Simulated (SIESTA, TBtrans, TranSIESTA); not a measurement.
# 1 layer of CaO(001) between Pb(100) leads: electron transport, first of a series, part 2 of 5

Aim: the trend of the conductance over a series that starts from 1 layer of CaO(001) between Pb(100) leads. The current runs along the third cell vector; the first and last atoms are layers of the leads.

SIESTA 5.4.2, TranSIESTA 5.4.2 and TBtrans 5.4.2; PBE, numerical atomic orbitals (DZP), PseudoDojo norm-conserving files converted to PSML; Green functions with half-infinite leads (the session's first sound run).

So far. Step 2 (The electrode): SIESTA lists orbital radii in bohr. The longest on the lead's atoms, 7.64 bohr, is 4.04 Å, so two such orbitals overlap up to 8.09 Å; the nearest atoms of layers two apart are 12.82 Å apart. The projectors of the pseudopotentials let the Hamiltonian reach a little farther than the overlap.

## Step 3: Self-consistent junction, 0 V, 15 atoms, case layers 1

This step: PBE, numerical atomic orbitals (DZP), PseudoDojo norm-conserving files converted to PSML; open system by non-equilibrium Green functions (TranSIESTA 5.4.2).

The scattering region is made self-consistent with the leads attached; the density comes from a contour in the complex plane, and the charge is free to flow in or out.

The input, DEV.fdf:

```
SystemLabel DEV
NumberOfAtoms 15
NumberOfSpecies 3
%block ChemicalSpeciesLabel
  1 82 Pb
  2 8 O
  3 20 Ca
%endblock ChemicalSpeciesLabel
LatticeConstant 1.0 Ang
%block LatticeVectors
  3.556747 0.000000 0.000000
  0.000000 3.556747 0.000000
  0.000000 0.000000 35.380000
%endblock LatticeVectors
AtomicCoordinatesFormat Ang
%block AtomicCoordinatesAndAtomicSpecies
  0.000000 0.000000 1.257500 1
  1.778374 1.778374 3.772500 1
  0.000000 0.000000 6.287500 1
  1.778374 1.778374 8.802500 1
  0.000000 0.000000 11.317500 1
  1.778374 1.778374 13.832500 1
  1.778374 1.778374 16.432500 2
  0.000000 0.000000 16.432500 3
  1.778374 1.778374 19.032500 1
  0.000000 0.000000 21.547500 1
  1.778374 1.778374 24.062500 1
  0.000000 0.000000 26.577500 1
  1.778374 1.778374 29.092500 1
  0.000000 0.000000 31.607500 1
  1.778374 1.778374 34.122500 1
%endblock AtomicCoordinatesAndAtomicSpecies
XC.Functional GGA
XC.Authors PBE
PAO.BasisSize DZP
PAO.EnergyShift 0.01 Ry
PAO.SplitNorm 0.15
Mesh.Cutoff 300 Ry
ElectronicTemperature 300 K
Spin non-polarized
MaxSCFIterations 200
SCF.MustConverge true
SCF.DM.Tolerance 0.002
SCF.H.Tolerance 0.03 eV
TS.SCF.DM.Tolerance 0.0001
TS.SCF.H.Tolerance 2.205e-04 Ry
SCF.Mixer.Method Pulay
SCF.Mixer.Weight 0.05
SCF.Mixer.History 10
WriteMullikenPop 1
%block kgrid.MonkhorstPack
  8 0 0 0.0
  0 8 0 0.0
  0 0 2 0.0
%endblock kgrid.MonkhorstPack
%block TS.Elecs
  Left
  Right
%endblock TS.Elecs
%block TS.Elec.Left
  HS ELEC.TSHS
  DM-init bulk
  chemical-potential Left
  semi-inf-direction -A3
  electrode-position 1
  bulk true
  Eta 0.0001 eV
  Out-of-core true
  tbt.Out-of-core false
%endblock TS.Elec.Left
%block TS.Elec.Right
  HS ELEC.TSHS
  DM-init bulk
  chemical-potential Right
  semi-inf-direction +A3
  electrode-position end -1
  bulk true
  Eta 0.0001 eV
  Out-of-core true
  tbt.Out-of-core false
%endblock TS.Elec.Right
%block TS.ChemPots
  Left
  Right
%endblock TS.ChemPots
%block TS.ChemPot.Left
  mu V/2
  contour.eq
    begin
      C-Left
      T-Left
    end
%endblock TS.ChemPot.Left
%block TS.Contour.C-Left
  part circle
  from -70.0 eV + V/2 to -10 kT + V/2
  points 40
  method g-legendre
%endblock TS.Contour.C-Left
%block TS.Contour.T-Left
  part tail
  from prev to inf
  points 10
  method g-fermi
%endblock TS.Contour.T-Left
%block TS.ChemPot.Right
  mu -V/2
  contour.eq
    begin
      C-Right
      T-Right
    end
%endblock TS.ChemPot.Right
%block TS.Contour.C-Right
  part circle
  from -70.0 eV - V/2 to -10 kT - V/2
  points 40
  method g-legendre
%endblock TS.Contour.C-Right
%block TS.Contour.T-Right
  part tail
  from prev to inf
  points 10
  method g-fermi
%endblock TS.Contour.T-Right
TS.Elecs.Neglect.Principal true
TS.Contours.Eq.Pole 2.5 eV
%block TS.Contours.nEq
  neq
%endblock TS.Contours.nEq
%block TS.Contour.nEq.neq
  part line
  from -|V|/2 - 5 kT to |V|/2 + 5 kT
  delta 0.02 eV
  method mid-rule
%endblock TS.Contour.nEq.neq
Diag.ParallelOverK true
SaveElectrostaticPotential true
DM.UseSaveDM true
SolutionMethod transiesta
TS.Voltage 0 eV
TS.SCF.dQ.Converge false
TS.Contours.nEq.Eta 0.005 eV
```

Started as:

```sh
OMP_NUM_THREADS=1 mpirun -n 4 siesta DEV.fdf > s0.scf0.out
```

The program printed:

```text
[set-up: chosen lines alone; mixer, timer, moment and ruler lines and repeats of a warning are left out throughout]
                           *  WELCOME TO SIESTA  *
reinit: Reading from file DEV.fdf
reinit: System Label: DEV
Semicore shell(s) with 10 electrons included in the valence for Pb
Semicore shell(s) with  8 electrons included in the valence for Ca
# WARNING: This information might be incomplete!
siesta: System type = bulk
initatomlists: Number of atoms, orbitals, and projectors:     15   256   265
redata: Spin configuration                          = none
redata: Mesh Cutoff                                 =   300.0000 Ry
redata: Max. number of SCF Iter                     =      200
Total number of electrons:   198.000000
siesta: k-grid: Number of k-points = 77
Electrode: Left has very few k-points in the semi-infinite direction, at least 20 is recommended.
ts: Voltage                                         =    0.0000 Volts
ts: Electronic temperature                          =  300.000000 K
ts: Solution method                                 =    BTD
ts:           >> Electrodes <<
ts: >> Left
ts:   Semi-infinite direction for electrode         = negative wrt. E3
ts:   Chemical shift                                =    0.000000 eV
ts:   Electronic temperature                        =  300.000000 K
ts:   Bulk H, S in electrode region                 =    T
ts: >> Right
ts:   Semi-infinite direction for electrode         = positive wrt. E3
ts:   Chemical shift                                =    0.000000 eV
ts:   Electronic temperature                        =  300.000000 K
ts:   Bulk H, S in electrode region                 =    T
ts:            >> Residual contour <<
ts:    Number of poles                              =   16
ts:          >> Equilibrium contour <<
 Left principal cell is perfect!
 Right principal cell is perfect!
Attempting to read DM, EDM from TSDE file... Failed...
Attempting to read DM from file... Failed...
transiesta: Initialization run using siesta
InitMesh: MESH = 40 x 40 x 384 = 614400
InitMesh: Mesh cutoff (required, used) =   300.000   325.573 Ry
[...]
iscf     Eharris(eV)        E_KS(eV)     FreeEng(eV)     dDmax    Ef(eV) dHmax(eV)
   scf:    1   -26359.530590   -26375.827801   -26375.842100  1.603913 -3.069664 53.379443
   scf:    2   -26154.005319   -26320.770104   -26320.786610  0.245946 -2.312843113.442793
   scf:    3   -26393.631078   -26385.880093   -26385.892623  0.138977 -2.992099  9.569670
   scf:    4   -26388.735468   -26387.638199   -26387.651473  0.050988 -3.055573 11.468791
   scf:    5   -26390.386316   -26389.454539   -26389.470900  0.106385 -3.107954  6.710108
   scf:    6   -26390.552434   -26390.115941   -26390.134644  0.037950 -3.273432  2.071838
   scf:    7   -26389.619392   -26390.115229   -26390.137133  0.123003 -3.389016  7.947109
   scf:    8   -26388.715204   -26389.534695   -26389.558136  0.088736 -3.475221 13.815454
   scf:    9   -26372.997462   -26382.717358   -26382.739658  0.271819 -3.441989 38.932728
   scf:   10   -26387.849431   -26385.483439   -26385.506265  0.121250 -3.479029 33.271485
   scf:   11   -26391.205708   -26390.531981   -26390.553672  0.258319 -3.553536  1.724044
   scf:   12   -26390.561654   -26390.636185   -26390.657354  0.055945 -3.561590  0.815194
   scf:   13   -26390.475633   -26390.593343   -26390.615195  0.043049 -3.559057  3.361445
   scf:   14   -26390.660441   -26390.631984   -26390.653583  0.013775 -3.560560  2.063171
   scf:   15   -26390.653758   -26390.644489   -26390.665922  0.004710 -3.563550  1.150679
   scf:   16   -26390.641369   -26390.649362   -26390.670471  0.012736 -3.567027  0.573613
   scf:   17   -26390.649392   -26390.650696   -26390.671910  0.006433 -3.566581  0.191427
   scf:   18   -26390.650955   -26390.650840   -26390.672031  0.000653 -3.566634  0.126230
   scf:   19   -26390.650967   -26390.650942   -26390.672100  0.000957 -3.566991  0.014726
SCF Convergence by DM+H criterion
max |DM_out - DM_in|         :     0.0009573487
max |H_out - H_in|      (eV) :     0.0147258301
SCF cycle converged after 19 iterations
[...]
*  WELCOME TO TRANSIESTA  *
[...]
transiesta: Initializing bulk DM in electrodes.
[...]
transiesta: Charge distribution, target =    198.00000
Total charge                  [Q]  :    197.99013
Device                        [D]  :     85.25274
Left                          [E1] :    55.25091
Left                 / device [C1] :     0.75564
Right                         [E2] :    55.25091
Right                / device [C2] :     0.73083
Other                         [O]  :      0.74909
Excess charge                [dQ]  : -9.87481E-03
ts-q:         D        E1        C1        E2        C2         dQ
ts-q:    85.191    55.251     0.758    55.251     0.687 -0.113E+00
[...]
iscf     Eharris(eV)        E_KS(eV)     FreeEng(eV)     dDmax    Ef(eV) dHmax(eV)
ts-scf:    1   -30743.590316   -30744.569199   -30744.569199  0.015459 -3.566991  4.004093
ts-q:    85.911    55.251     0.714    55.251     1.126  0.100E+01
ts-scf:    2   -30706.009729   -30739.211925   -30739.211925  0.532963 -3.566991 41.349934
ts-q:    85.420    55.251     0.915    55.251     0.685  0.271E+00
ts-scf:    3   -30731.073182   -30745.766483   -30745.766483  0.528759 -3.566991 13.628180
ts-q:    85.236    55.251     0.636    55.251     0.679 -0.197E+00
ts-scf:    4   -30736.700996   -30743.104037   -30743.104037  0.136906 -3.566991  5.107276
ts-q:    85.281    55.251     0.755    55.251     0.764  0.510E-01
ts-scf:    5   -30748.227833   -30745.834719   -30745.834719  0.036811 -3.566991  1.643607
ts-q:    85.262    55.251     0.754    55.251     0.717 -0.158E-01
ts-scf:    6   -30744.466281   -30745.201189   -30745.201189  0.017682 -3.566991  1.207416
ts-q:    85.267    55.251     0.742    55.251     0.743  0.230E-02
ts-scf:    7   -30745.501245   -30745.369419   -30745.369419  0.009334 -3.566991  0.581001
ts-q:    85.267    55.251     0.759    55.251     0.722 -0.644E-03
ts-scf:    8   -30745.233622   -30745.319417   -30745.319417  0.007078 -3.566991  0.882224
ts-q:    85.263    55.251     0.746    55.251     0.727 -0.129E-01
ts-scf:    9   -30745.100593   -30745.217660   -30745.217660  0.005705 -3.566991  0.304294
ts-q:    85.281    55.251     0.753    55.251     0.769  0.542E-01
ts-scf:   10   -30746.377327   -30745.827598   -30745.827598  0.015811 -3.566991  2.100877
ts-q:    85.270    55.251     0.745    55.251     0.750  0.157E-01
ts-scf:   11   -30745.136775   -30745.489476   -30745.489476  0.008089 -3.566991  1.072483
ts-q:    85.267    55.251     0.751    55.251     0.736  0.401E-02
ts-scf:   12   -30745.279182   -30745.391585   -30745.391585  0.005665 -3.566991  0.091958
ts-q:    85.267    55.251     0.747    55.251     0.738  0.318E-02
ts-scf:   13   -30745.370636   -30745.381683   -30745.381683  0.001226 -3.566991  0.312208
ts-q:    85.266    55.251     0.750    55.251     0.733 -0.459E-03
ts-scf:   14   -30745.313852   -30745.349034   -30745.349034  0.001892 -3.566991  0.036984
ts-q:    85.266    55.251     0.750    55.251     0.734  0.353E-03
ts-scf:   15   -30745.364128   -30745.356481   -30745.356481  0.000254 -3.566991  0.002521
ts-q:    85.266    55.251     0.750    55.251     0.734  0.323E-03
ts-scf:   16   -30745.355427   -30745.355958   -30745.355958  0.000013 -3.566991  0.001143
SCF Convergence by DM+H criterion
max |DM_out - DM_in|         :     0.0000133627
max |H_out - H_in|      (eV) :     0.0011432738
     Q(TS) - Q(dev)          :     0.0003226366
SCF cycle converged after 16 iterations
[...]
siesta: E_KS(eV) =           -26390.7298
[...]
Max    0.470126    constrained
[...]
Max    0.470126    constrained
[...]
transiesta: Charge distribution, target =    198.00000
Total charge                  [Q]  :    198.00032
Device                        [D]  :     85.26600
Left                          [E1] :    55.25091
Left                 / device [C1] :     0.74951
Right                         [E2] :    55.25091
Right                / device [C2] :     0.73390
Other                         [O]  :      0.74909
Excess charge                [dQ]  :  3.22637E-04
[...]
siesta: Final energy (eV):
siesta:  Band Struct. =   -3489.281870
siesta:       Kinetic =   12790.018651
siesta:       Hartree =    4880.733987
siesta:         Edftu =       0.000000
siesta:       Eso     =       0.000000
siesta:    Ext. field =       0.000000
siesta:         Exch. =   -6899.683779
siesta:         Corr. =    -472.105285
siesta:     Bulk bias =       0.000000
siesta:   Exch.-corr. =   -7371.789064
siesta:  Ion-electron =  -21719.792989
siesta:       Ion-ion =  -14969.900364
siesta:       Ekinion =       0.000000
siesta: D3 dispersion =       0.000000
siesta:         Total =  -26390.729779
ts:         E-dN  =       0.000000
ts:     Band Stru =   -1561.778915
ts:       Kinetic =    5326.868593
ts:      Ion-elec =  -18611.269110
ts:         Total =  -30745.355958
siesta:         Fermi =      -3.566991
siesta: Atomic forces (eV/Ang):
siesta:      1    0.000000    0.000000   -0.000611
siesta:      2   -0.000000   -0.000000   -0.002053
siesta:      3    0.000000   -0.000000   -0.008314
siesta:      4   -0.000001   -0.000000   -0.027361
siesta:      5    0.000001    0.000000   -0.046435
siesta:      6   -0.000001   -0.000000   -0.470126
siesta:      7   -0.000001   -0.000002   -0.006253
siesta:      8    0.000003    0.000002   -0.000346
siesta:      9   -0.000000    0.000000    0.469978
siesta:     10    0.000001    0.000000   -0.005069
siesta:     11   -0.000001   -0.000000   -0.023369
siesta:     12    0.000000    0.000001    0.116445
siesta:     13   -0.000000   -0.000000   -0.002897
siesta:     14    0.000000    0.000000    0.001037
siesta:     15   -0.000000   -0.000000   -0.000398
siesta: ----------------------------------------
siesta:    Tot    0.000001    0.000001   -0.005772
[...]
WARNING: BASIS_ENTHALPY and BASIS_HARRIS_ENTHALPY files are deprecated. They will be removed in future releases.
[...]
Mulliken Atomic Populations:
Atom #   charge [q] valence [e]  Species
     1     0.000000   14.000000  Pb
     2    -0.000000   14.000000  Pb
     3     0.000204   13.999796  Pb
     4    -0.000415   14.000415  Pb
     5    -0.003774   14.003774  Pb
     6    -0.235319   14.235319  Pb
     7    -0.558574    6.558574  O
     8     1.036852    8.963148  Ca
     9    -0.235232   14.235232  Pb
    10    -0.000361   14.000361  Pb
    11    -0.011297   14.011297  Pb
    12     0.008079   13.991921  Pb
    13    -0.000485   14.000485  Pb
    14     0.000000   14.000000  Pb
    15    -0.000000   14.000000  Pb
--------------------
 Total    -0.000323
[...]
Job completed
Job completed
```

Run time: 2.2 min. Hardware: 4 MPI ranks of Intel Xeon at 2.60GHz (Ice Lake), shared host; peak memory 1.2 GiB.

Numbers from this step:

* orbitals: 256
* excess charge of the open region: 3.23e-4 e

The open region is not held to a fixed charge; it ends 3.2e-4 electron over neutrality, which is small.

(Part 2 of 5 ends here.)

[Logs are printed without paths, hosts, clocks, repeated set-up lines and the standing remarks that a program may print on its own settings, such as how far it seeks lower states.]

[Hosts, paths, dates, database ids (printed as entryN), source tags and the programs' standing remarks are cut or masked in the printed files.]

[The hand estimate by Mott's formula is printed only where it lies within 25 % of the full integral.]
